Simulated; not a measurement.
# Photoemission of Si(111) with OH on 25 % of the top atoms and H on the rest, oxygen in 3 back bonds, part 3 of 4

Aim: core-level components, unfolded bands and work function of Si(111) with OH on 25 % of the top atoms and H on the rest, oxygen in 3 back bonds.

DFT, PBE, plane-wave PAW, scalar-relativistic; PAW set soft_1 (the session's first sound run).

So far, gap on the k-mesh (eV): step 2 (relaxing the atoms) 1.18.

### 3. Bands by layer (continued)

From the valence-band maximum. The planar mean, electrostatic potential by z:

```csv
z (Å),"planar mean, electrostatic potential (eV)"
0.0,4.70
0.5,4.73
1.0,4.77
1.5,4.79
2.0,4.79
2.5,4.79
3.0,4.79
3.5,4.79
4.0,4.79
4.5,4.79
5.0,4.78
5.5,4.76
6.0,4.65
6.5,4.14
7.0,2.43
7.5,1.96
8.0,-3.57
8.5,-7.40
9.0,-9.29
9.5,-5.33
10.0,0.0136
10.5,2.19
11.0,-1.84
11.5,-6.18
12.0,-9.86
12.5,-6.22
13.0,-1.95
13.5,2.05
14.0,-0.0641
14.5,-5.32
15.0,-8.67
15.5,-8.47
16.0,-6.19
16.5,0.0362
17.0,1.26
17.5,3.51
18.0,3.32
18.5,3.45
19.0,4.41
19.5,4.59
20.0,4.61
20.5,4.62
21.0,4.62
21.5,4.62
22.0,4.62
22.5,4.62
23.0,4.62
23.5,4.62
24.0,4.62
24.5,4.63
25.0,4.67
```

The intensity has structure finer than the step of the table below, so its rows give means over 1 eV, whole bins alone (the curve runs from -23.4 to 1.42 eV). Peaks (eV: height): O K -7.5: 37.3, -5.8: 69.2, -4.3: 99.3; O K, E along x -7.4: 42.3, -5.8: 71.0, -4.4: 91.4; O K, E along y -7.6: 30.3, -5.7: 61.6, -4.3: 126, -3.5: 115; O K, E along z -7.5: 40.2, -5.8: 75.5, -4.4: 88.3; Si K-beta -2.3: 99.8.

Shapes are the site's partial DOS without matrix elements, which overweights lines from ligand s bands. The intensity by emission energy less the core level's binding energy, zero at the valence-band maximum; means over each step; 7 of 9 lines; values in % of the unpolarised maximum:

| emission energy less the core level's binding energy (eV) | O K | O K, E along x | O K, E along y | O K, E along z | Si K-beta | Si K-beta, E along x | Si K-beta, E along y |
| --- | --- | --- | --- | --- | --- | --- | --- |
| -22 | 0.490 | 0.804 | 0.438 | 0.227 | 0.722 | 0.666 | 0.661 |
| -21 | 1.05 | 2.16 | 0.696 | 0.300 | 2.42 | 1.68 | 1.60 |
| -20 | 0.823 | 1.35 | 0.925 | 0.199 | 4.41 | 5.02 | 4.91 |
| -19 | 0.0844 | 0.109 | 0.0845 | 0.0599 | 0.715 | 0.786 | 0.803 |
| -18 | 0.0696 | 0.0778 | 0.0658 | 0.0651 | 0.334 | 0.344 | 0.344 |
| -17 | 0.0782 | 0.0833 | 0.0731 | 0.0782 | 0.302 | 0.305 | 0.305 |
| -16 | 0.0949 | 0.0992 | 0.0878 | 0.0978 | 0.328 | 0.331 | 0.330 |
| -15 | 0.122 | 0.126 | 0.111 | 0.128 | 0.390 | 0.393 | 0.393 |
| -14 | 0.167 | 0.173 | 0.149 | 0.178 | 0.498 | 0.504 | 0.504 |
| -13 | 0.256 | 0.265 | 0.222 | 0.280 | 0.703 | 0.718 | 0.716 |
| -12 | 0.660 | 0.676 | 0.553 | 0.750 | 1.36 | 1.39 | 1.38 |
| -11 | 7.80 | 8.00 | 6.06 | 9.34 | 5.20 | 5.52 | 5.49 |
| -10 | 18.5 | 19.0 | 14.4 | 22.1 | 12.3 | 13.4 | 13.3 |
| -9 | 21.3 | 23.4 | 15.3 | 25.4 | 16.7 | 18.4 | 18.3 |
| -8 | 24.8 | 28.2 | 20.5 | 25.6 | 16.5 | 18.6 | 18.4 |
| -7 | 23.2 | 27.0 | 18.2 | 24.4 | 24.0 | 22.1 | 22.2 |
| -6 | 41.8 | 43.5 | 36.6 | 45.2 | 31.3 | 29.2 | 29.4 |
| -5 | 55.0 | 61.9 | 47.6 | 55.4 | 29.9 | 25.4 | 26.1 |
| -4 | 84.5 | 69.9 | 107 | 77.1 | 57.2 | 50.1 | 50.3 |
| -3 | 31.3 | 20.0 | 48.2 | 25.8 | 80.3 | 76.1 | 75.8 |
| -2 | 9.81 | 10.0 | 11.6 | 7.80 | 94.0 | 97.9 | 97.9 |
| -1 | 11.5 | 13.4 | 14.2 | 6.79 | 73.0 | 76.7 | 77.0 |
| 0 | 1.89 | 2.41 | 2.45 | 0.825 | 21.4 | 26.1 | 25.9 |

The broadened DOS, unweighted empty DOS by E, zero at the valence-band maximum; read off at these points:

E (eV), broadened DOS, unweighted empty DOS (states/eV/cell) and a bar:
```
    -0.93        0.0 
    -0.63        0.0 
    -0.43        0.0 
    -0.13        0.0 
    -0.03        0.0 
     0.07        0.0 
     0.37        0.0 
     0.67        0.1 
     0.87        0.4 
     1.17        2.4 ###
     1.47        4.9 ######
     1.67        6.1 #######
     1.97       10.3 ############
     2.17       12.8 ###############
     2.47       13.2 ################
     2.77       15.5 ##################
     2.97       17.8 #####################
     3.27       19.3 #######################
     3.57       20.0 ########################
     3.77       20.5 ########################
     4.07       22.5 ###########################
     4.27       25.1 ##############################
     4.57       25.1 ##############################
```

Recipe: projected DOS times atomic cross section and asymmetry factor (linear light, 10° from the polarisation), occupied states only, Fermi edge at 77 K, a Lorentzian width of 0.2 eV growing by 0 eV per eV of binding energy, and a resolution of 0.15 eV. Each atom is damped by exp[−depth/(λ cos θ)], θ = 0° from the normal, λ from the universal curve. Curves are cut 10 eV under the photon energy, above any shell that the free atom's threshold puts out of reach, or at the lower edge of the window: 11.2 eV at 21.2 eV, 23.4 eV at 40.8 eV, 23.4 eV at 1486.7 eV, 23.4 eV at 5414.7 eV and 23.4 eV at 5950 eV. Matrix elements of the solid and inelastic losses aren't modelled, nor non-dipole terms, which matter above 3 keV.

Share of each shell in the spectrum's area (%), by photon energy:

```csv
shell,21.2 eV,40.8 eV,1486.7 eV,5414.7 eV,5950 eV
O 2s,0.0,8.0,28.5,22.3,21.9
O 2p,68.8,76.2,3.0,0.5,0.4
H 1s,19.9,3.7,0.1,0.0,0.0
Si 3s,4.4,6.2,54.8,73.1,74.0
Si 3p,6.9,5.9,13.6,4.0,3.6
```

Cross sections used, in Mb an electron:

```csv
shell,21.2 eV,40.8 eV,1486.7 eV,5414.7 eV,5950 eV
O 2s,-,0.40,9.4e-4,2.4e-5,1.8e-5
O 2p,2.7,1.6,6.3e-5,4.6e-7,3.1e-7
H 1s,1.9,0.29,3.0e-6,3.7e-8,2.7e-8
Si 3s,0.13,0.19,5.3e-4,2.1e-5,1.6e-5
Si 3p,0.15,0.14,8.8e-5,1.1e-6,7.5e-7
```

Regions along c: top from 15.6 to 22.6 Å, middle from 9.8 to 15.6 Å, bottom from 3.0 to 9.7 Å. The top region's edge passes close to a layer, so the weights are only a guide.

The largest force component on a free atom is 0.017 eV/Å, so the atoms are at rest for these settings too.

### 4. Z+1 stand-in on atom 6

System of this step: Si23PH8O4. The cell holds 36 atoms: 8 H, 4 O, 1 P and 23 Si. Its edges and angles: a = 7.679 Å, b = 7.679 Å, c = 25.534 Å, α = 90.0°, β = 90.0°, γ = 60.0°. It derives from Si. Regions: ad, 8 atoms (4 O and 4 H); L1, 4 atoms (1 P and 3 Si); L2, 4 atoms (4 Si); L3, 4 atoms (4 Si); mid, 4 atoms (4 Si); rest, 12 atoms (8 Si and 4 H). Vacuum lies along c.

An atom with a screened core hole acts much like the next element, so total energies with that element on different sites give core-level shifts.

input.yaml reads:

```yaml
crystal:
  lattice:
    - [7.6791796437, 0.0, 0.0]
    - [3.8395898218, 6.6503646517, 0.0]
    - [0.0, 0.0, 25.5337769138]
  atoms:
    - { symbol: H, position: [0.1108539049, 0.0004383528, 0.7274223249] }
    - { symbol: O, position: [-0.0017069618, 0.0039982613, 0.7093372354] }
    - { symbol: H, position: [0.4563586247, 0.0012372154, 0.6650080987] }
    - { symbol: H, position: [0.0037760495, 0.5300351698, 0.6653313942] }
    - { symbol: H, position: [0.5381082809, 0.4596730066, 0.665078189] }
    - { symbol: P, position: [0.0038191778, -0.0023624065, 0.6456018994] }
    - { symbol: O, position: [1.0361652197, 0.1693833837, 0.6174965781] }
    - { symbol: O, position: [0.7933848596, 1.0273503429, 0.62309914] }
    - { symbol: O, position: [0.1781527465, 0.7889842124, 0.6198984775] }
    - { symbol: Si, position: [0.4468901778, 0.0021114424, 0.6060529716] }
    - { symbol: Si, position: [0.0054391452, 0.5458006642, 0.6066371143] }
    - { symbol: Si, position: [0.5508957536, 0.4429152454, 0.6063777164] }
    - { symbol: Si, position: [0.8670005489, 0.3551116428, 0.578134192] }
    - { symbol: Si, position: [0.334212912, 0.3311378451, 0.5757280927] }
    - { symbol: Si, position: [0.7784121187, 0.8651128802, 0.5803344597] }
    - { symbol: Si, position: [0.3589960472, 0.7729518688, 0.5784427736] }
    - { symbol: Si, position: [0.8460567289, 0.3303249167, 0.4858433935] }
    - { symbol: Si, position: [0.3333934865, 0.3330014937, 0.4840736921] }
    - { symbol: Si, position: [0.8243997371, 0.8474861083, 0.487241426] }
    - { symbol: Si, position: [0.329537483, 0.8232267109, 0.4861477817] }
    - { symbol: Si, position: [0.1751512901, 0.1574506119, 0.4539557664] }
    - { symbol: Si, position: [0.6671654857, 0.1749675214, 0.4539925723] }
    - { symbol: Si, position: [0.1572925315, 0.6669567454, 0.4540107862] }
    - { symbol: Si, position: [0.6669466942, 0.6679093156, 0.4559474723] }
    - { symbol: Si, position: [0.166666667, 0.166666667, 0.36202059] }
    - { symbol: Si, position: [0.666666667, 0.166666667, 0.36202059] }
    - { symbol: Si, position: [0.166666667, 0.666666667, 0.36202059] }
    - { symbol: Si, position: [0.666666667, 0.666666667, 0.36202059] }
    - { symbol: Si, position: [0.0, 0.0, 0.331325837] }
    - { symbol: Si, position: [0.5, 0.0, 0.331325837] }
    - { symbol: Si, position: [0.0, 0.5, 0.331325837] }
    - { symbol: Si, position: [0.5, 0.5, 0.331325837] }
    - { symbol: H, position: [0.0, 0.0, 0.274146673] }
    - { symbol: H, position: [0.5, 0.0, 0.274146673] }
    - { symbol: H, position: [0.0, 0.5, 0.274146673] }
    - { symbol: H, position: [0.5, 0.5, 0.274146673] }
kpoints:
  mp_grid: { grid: [3, 3, 1] }
scf:
  occupations: { method: fermi_dirac, width: 0.02 }
  n_extra_bands: 27
hamiltonian:
  xc: pbe
  pseudopotentials: { kind: paw, paw: { folder: soft_1 } }
output:
  forces: true
  write_potential: true
  volumetric_format: []
efield:
  axis: 3
  dipole_correction: true
```

Run with:

```sh
> dft run input.yaml --threads 4 --pin off --max-ram 11264MiB --backend cpu --events-out ev --progress --plain --runs-dir out
```

Numbers of over 12 decimals in the logs are rounded to 6 here.

What it wrote:

```text
[...]
Crystal: 36 atoms, lattice volume = 1303.993 Å³
Basis set: ecut = 420 eV, 25435 PW (Γ), exchange–correlation on 108×108×360 points (8 copies of the dense FFT grid, shifted against one another)
Bands: 92, of which v1, the nominal top of the filled ones, is band 65 counted from 1 (64 counted from 0)
Symmetry: 1 space group operations
[...]
k-points: 5 of 9 (time reversal used)
[...]
SCF iter   1: F=—  HF=-17783.403065 eV  |F-HF|=—  |Δ(HF+E_count)|=         —  Δρ=5.15e-2  dr2=3.38e1  ethr=3.10e-3  p=0.000 e·Å  D=2.46e-7 V/Å  ΔV_dip=-0.00 eV  dr2_dipole=6.60e-1  V_vac-E_F(+/−)=5.47/5.47 eV  ⟨swp⟩=10.4  Hψ=3012  notcnv=0  defer=17
[...]
SCF iter  15: F=-17773.632806 eV  HF=-17773.632806 eV  |F-HF|=4.53e-8  |Δ(HF+E_count)|=   1.42e-7  Δρ=1.71e-6  dr2=9.40e-8  ethr=7.75e-11  p=0.366 e·Å  D=5.08e-2 V/Å  ΔV_dip=-1.30 eV  dr2_dipole=8.08e-10  V_vac-E_F(+/−)=2.40/3.70 eV  ⟨swp⟩=33.8  Hψ=6212  notcnv=0
SCF 1 converged in 15 iterations: F = -17773.632806 eV  dr2 = 9.40e-8
[...]
SCF converged after 15 iterations
Free energy (F): -17773.632806 eV
[...]
Internal energy: -17773.614689 eV  (E = F + TS)
E sigma→0 (E₀):  -17773.623747 eV
Entropy (-TS):   -0.018117 eV (-0.503 meV/atom)
Fermi energy:    1.148222 eV
Dipole field:    D = 0.050825 V/Å  (p = 0.366258 e·Å, saw-weighted, corrected)
Work function:   Φ+ = 2.3976 eV   Φ− = 3.6954 eV
[...]
--- Forces (eV/Å), atoms counted from 1 ---
  atom   1  H      0.63670993    -0.02445402     0.00614879
  atom   2  O     -0.85140669     0.00891958    -1.31010300
  atom   3  H     -0.01647293     0.04822343     0.13076207
  atom   4  H      0.03921972    -0.02116990     0.11735795
  atom   5  H     -0.03252927    -0.02669763     0.11836725
  atom   6  P      0.06928143    -0.03840788    -1.96106127
  atom   7  O     -0.96147603    -2.67646237     2.21950580
  atom   8  O      2.96363783     0.51353004     2.26310367
  atom   9  O     -1.83372590     2.19559308     2.16882820
  atom  10  Si     0.19828338    -0.00560101    -0.07470836
  atom  11  Si    -0.09990531    -0.14344892    -0.09203729
  atom  12  Si    -0.07108762     0.14805115    -0.09433207
  atom  13  Si    -0.50752773     1.48310257    -1.30179886
  atom  14  Si    -0.01038187     0.00321217     0.14664947
  atom  15  Si    -0.99009715    -1.14450827    -1.45993602
  atom  16  Si     1.48068374    -0.30292036    -1.33970233
  atom  17  Si     0.00209532     0.08653510     0.09950077
  atom  18  Si    -0.00062911    -0.00228777    -0.05896692
  atom  19  Si    -0.09323831    -0.05881391     0.10404745
  atom  20  Si     0.08416852    -0.04835132     0.08914745
  atom  21  Si    -0.04093533    -0.02508297     0.07050913
  atom  22  Si     0.04411108    -0.02029568     0.07363000
  atom  23  Si    -0.00385673     0.04818128     0.07608979
  atom  24  Si     0.00104701     0.00558505     0.13006086
  atom  25  Si     0.04848299    -0.13786323    -0.19745872
  atom  26  Si     0.08401343     0.07977829    -0.18710355
  atom  27  Si    -0.15450751     0.03114659    -0.18404621
  atom  28  Si     0.01907598     0.02368054     0.05090352
  atom  29  Si    -0.00020263     0.00296902     0.85953207
  atom  30  Si    -0.05578855     0.00704238     0.85748696
  atom  31  Si     0.03674356     0.04622260     0.86512812
  atom  32  Si     0.01842842    -0.05506883     0.88892584
  atom  33  H      0.00006031    -0.00073440    -0.77251087
  atom  34  H      0.03984927     0.00355517    -0.76854432
  atom  35  H     -0.02032462    -0.03825563    -0.76783660
  atom  36  H     -0.02183611     0.03512001    -0.76561165
  max |Σ_I F_I| component: 7.29e-5 eV/Å
--- Band table (eV; the first three rows and the last of 5) ---
  k-point 0: bands = [... 61 lower, -0.5760, -0.0002, 0.0033, 0.8832, 1.2573, 1.3519, 1.3686, 1.7199, ... 23 higher]
  k-point 1: bands = [... 61 lower, -1.0950, -0.9206, -0.3982, 1.1376, 1.5115, 1.7796, 2.0335, 2.1224, ... 23 higher]
  k-point 2: bands = [... 61 lower, -1.1010, -0.9197, -0.4002, 1.1469, 1.5136, 1.8011, 2.0275, 2.1513, ... 23 higher]
  k-point 4: bands = [... 61 lower, -1.1911, -1.1197, -1.0137, 1.6257, 1.7510, 2.1813, 2.2907, 2.5465, ... 23 higher]
```

The job ended after 66 s (4 threads of Intel Xeon at 2.50GHz (Skylake/Cascade Lake), shared host; peak memory 2.6 GiB).

This run has no spin polarisation although its electron count is odd.

This step gave:

| Property | Result |
| --- | --- |
| free energy | -17773.6328 eV |
| energy at zero smearing | -17773.6237 eV |
| smearing term TS | 0.01812 eV |
| Fermi energy | 1.148 eV |

### 5. Z+1 stand-in on atom 12

System of this step: Si23PH8O4. The cell holds 36 atoms: 8 H, 4 O, 23 Si and 1 P. Its edges and angles: a = 7.679 Å, b = 7.679 Å, c = 25.534 Å, α = 90.0°, β = 90.0°, γ = 60.0°. It derives from Si. Regions: ad, 8 atoms (4 O and 4 H); L1, 4 atoms (3 Si and 1 P); L2, 4 atoms (4 Si); L3, 4 atoms (4 Si); mid, 4 atoms (4 Si); rest, 12 atoms (8 Si and 4 H). Vacuum lies along c.

The same swap on atom 12.

Changes to input.yaml since step 4:

```diff
@@ -11,3 +11,3 @@
     - { symbol: H, position: [0.5381082809, 0.4596730066, 0.665078189] }
-    - { symbol: P, position: [0.0038191778, -0.0023624065, 0.6456018994] }
+    - { symbol: Si, position: [0.0038191778, -0.0023624065, 0.6456018994] }
     - { symbol: O, position: [1.0361652197, 0.1693833837, 0.6174965781] }
@@ -17,3 +17,3 @@
     - { symbol: Si, position: [0.0054391452, 0.5458006642, 0.6066371143] }
-    - { symbol: Si, position: [0.5508957536, 0.4429152454, 0.6063777164] }
+    - { symbol: P, position: [0.5508957536, 0.4429152454, 0.6063777164] }
     - { symbol: Si, position: [0.8670005489, 0.3551116428, 0.578134192] }
```

What it wrote:

```text
[...]
Crystal: 36 atoms, lattice volume = 1303.993 Å³
Basis set: ecut = 420 eV, 25435 PW (Γ), exchange–correlation on 108×108×360 points (8 copies of the dense FFT grid, shifted against one another)
Bands: 92, of which v1, the nominal top of the filled ones, is band 65 counted from 1 (64 counted from 0)
Symmetry: 1 space group operations
[...]
k-point 1: bands = [... 61 lower, -1.2708, -1.1432, -0.6486, 0.8943, 1.2811, 1.4978, 1.7855, 1.9626, ... 23 higher]
  k-point 2: bands = [... 61 lower, -1.2583, -1.2165, -0.6466, 1.0290, 1.3491, 1.5595, 1.7137, 1.9042, ... 23 higher]
  k-point 4: bands = [... 61 lower, -1.4534, -1.3014, -1.1549, 1.6042, 1.7213, 1.9352, 2.0756, 2.2938, ... 23 higher]
[key lines of the parts left out:]
SCF converged after 13 iterations
Free energy (F): -17777.254515 eV
Fermi energy:    1.040595 eV
Dipole field:    D = 0.026038 V/Å  (p = 0.187640 e·Å, saw-weighted, corrected)
Work function:   Φ+ = 2.8948 eV   Φ− = 3.5596 eV
```

Elapsed: 62 s, on 4 threads; peak memory 2.6 GiB; 3.9 min of CPU time.

This step gave:

```
free energy             : -17777.2545 eV
energy at zero smearing : -17777.2498 eV
smearing term TS        : 0.009510 eV
Fermi energy            : 1.041 eV
```

### 6. Z+1 stand-in on atom 13

System of this step: Si23PH8O4. The cell holds 36 atoms: 8 H, 4 O, 23 Si and 1 P. Cell: a = 7.679 Å, b = 7.679 Å, c = 25.534 Å, α = 90.0°, β = 90.0°, γ = 60.0°. It derives from Si. Regions: ad, 8 atoms (4 O and 4 H); L1, 4 atoms (4 Si); L2, 4 atoms (1 P and 3 Si); L3, 4 atoms (4 Si); mid, 4 atoms (4 Si); rest, 12 atoms (8 Si and 4 H). Vacuum lies along c.

The same swap on atom 13.

Changes to input.yaml since step 5:

```diff
@@ -17,4 +17,4 @@
     - { symbol: Si, position: [0.0054391452, 0.5458006642, 0.6066371143] }
-    - { symbol: P, position: [0.5508957536, 0.4429152454, 0.6063777164] }
-    - { symbol: Si, position: [0.8670005489, 0.3551116428, 0.578134192] }
+    - { symbol: Si, position: [0.5508957536, 0.4429152454, 0.6063777164] }
+    - { symbol: P, position: [0.8670005489, 0.3551116428, 0.578134192] }
     - { symbol: Si, position: [0.334212912, 0.3311378451, 0.5757280927] }
```

What it wrote:

```text
[...]
Crystal: 36 atoms, lattice volume = 1303.993 Å³
Basis set: ecut = 420 eV, 25435 PW (Γ), exchange–correlation on 108×108×360 points (8 copies of the dense FFT grid, shifted against one another)
Bands: 92, of which v1, the nominal top of the filled ones, is band 65 counted from 1 (64 counted from 0)
Symmetry: 1 space group operations
[...]
k-point 1: bands = [... 61 lower, -1.3333, -1.2998, -0.7140, 0.7914, 1.2485, 1.3007, 1.6896, 1.8475, ... 23 higher]
  k-point 2: bands = [... 61 lower, -1.3336, -1.1582, -0.6957, 0.9787, 1.2017, 1.5698, 1.6709, 1.9023, ... 23 higher]
  k-point 4: bands = [... 61 lower, -1.5759, -1.4052, -1.2001, 1.2456, 1.6353, 1.9005, 2.0922, 2.2293, ... 23 higher]
[key lines of the parts left out:]
SCF converged after 14 iterations
Free energy (F): -17776.481776 eV
Fermi energy:    0.962068 eV
Dipole field:    D = 0.017826 V/Å  (p = 0.128459 e·Å, saw-weighted, corrected)
Work function:   Φ+ = 3.1057 eV   Φ− = 3.5608 eV
```

It took 63 s on 4 threads; peak memory 2.6 GiB; 3.9 min of CPU time.

This step gave:

| Quantity | Value |
| --- | --- |
| free energy | -17776.4818 eV |
| energy at zero smearing | -17776.4750 eV |
| smearing term TS | 0.01361 eV |
| Fermi energy | 0.9621 eV |

### 7. Z+1 stand-in on atom 21

System of this step: Si23PH8O4. The cell holds 36 atoms: 8 H, 4 O, 23 Si and 1 P. Its edges and angles: a = 7.679 Å, b = 7.679 Å, c = 25.534 Å, α = 90.0°, β = 90.0°, γ = 60.0°. It derives from Si. Regions: ad, 8 atoms (4 O and 4 H); L1, 4 atoms (4 Si); L2, 4 atoms (4 Si); L3, 4 atoms (4 Si); mid, 4 atoms (1 P and 3 Si); rest, 12 atoms (8 Si and 4 H). Vacuum lies along c.

The same swap on atom 21.

Changes to input.yaml since step 6:

```diff
@@ -18,3 +18,3 @@
     - { symbol: Si, position: [0.5508957536, 0.4429152454, 0.6063777164] }
-    - { symbol: P, position: [0.8670005489, 0.3551116428, 0.578134192] }
+    - { symbol: Si, position: [0.8670005489, 0.3551116428, 0.578134192] }
     - { symbol: Si, position: [0.334212912, 0.3311378451, 0.5757280927] }
@@ -26,3 +26,3 @@
     - { symbol: Si, position: [0.329537483, 0.8232267109, 0.4861477817] }
-    - { symbol: Si, position: [0.1751512901, 0.1574506119, 0.4539557664] }
+    - { symbol: P, position: [0.1751512901, 0.1574506119, 0.4539557664] }
     - { symbol: Si, position: [0.6671654857, 0.1749675214, 0.4539925723] }
```

What it wrote:

```text
[...]
Crystal: 36 atoms, lattice volume = 1303.993 Å³
Basis set: ecut = 420 eV, 25435 PW (Γ), exchange–correlation on 108×108×360 points (8 copies of the dense FFT grid, shifted against one another)
Bands: 92, of which v1, the nominal top of the filled ones, is band 65 counted from 1 (64 counted from 0)
Symmetry: 1 space group operations
[...]
k-point 1: bands = [... 61 lower, -1.3511, -1.0947, -0.8420, 0.7980, 1.3243, 1.4557, 1.6683, 1.7349, ... 23 higher]
  k-point 2: bands = [... 61 lower, -1.3170, -1.1339, -0.8620, 0.7846, 1.2241, 1.4965, 1.6121, 1.8216, ... 23 higher]
  k-point 4: bands = [... 61 lower, -1.4822, -1.3231, -1.1836, 1.5725, 1.6647, 1.8921, 1.9724, 2.1881, ... 23 higher]
[key lines of the parts left out:]
SCF converged after 17 iterations
Free energy (F): -17777.239192 eV
Fermi energy:    0.796387 eV
Dipole field:    D = 0.004279 V/Å  (p = 0.030838 e·Å, saw-weighted, corrected)
Work function:   Φ+ = 3.4443 eV   Φ− = 3.5536 eV
```

Wall time 74 s (4 threads); peak memory 2.6 GiB; 4.6 min of CPU time.

This step gave:

| Property | Result |
| --- | --- |
| free energy | -17777.2392 eV |
| energy at zero smearing | -17777.2299 eV |
| smearing term TS | 0.01851 eV |
| Fermi energy | 0.7964 eV |

### 8. Shifts from the Z+1 runs

An atom with a screened core hole acts like the next element, so the difference of two such total energies is the shift between the two sites; positive is more bound. Shifts count from the last listed atom of each element.

```
atom   region  replaced by  shell meant  free energy (eV)  shift (eV)
 Si6  layer 1            P           2p        -17773.633       +3.61
Si12  layer 1            P           2p        -17777.255       -0.02
Si13  layer 2            P           2p        -17776.482       +0.76
Si21   middle            P           2p        -17777.239       +0.00
```

The stand-in's nearest image is 7.7 Å away. The method gives no absolute levels and the same shift for every shell of an atom.

(Continued in part 4 of 4.)

[Logs are printed without paths, hosts, clocks, repeated set-up lines and the standing remarks that a program may print on its own settings, such as how far it seeks lower states.]

[Hosts, paths, dates, database ids (printed as entryN), source tags and the programs' standing remarks are cut or masked in the printed files.]

[Maps of the electrostatic potential energy from the program leave out the sawtooth potential of an applied field or a dipole correction, so their vacuum need not be flat; work functions include it.]
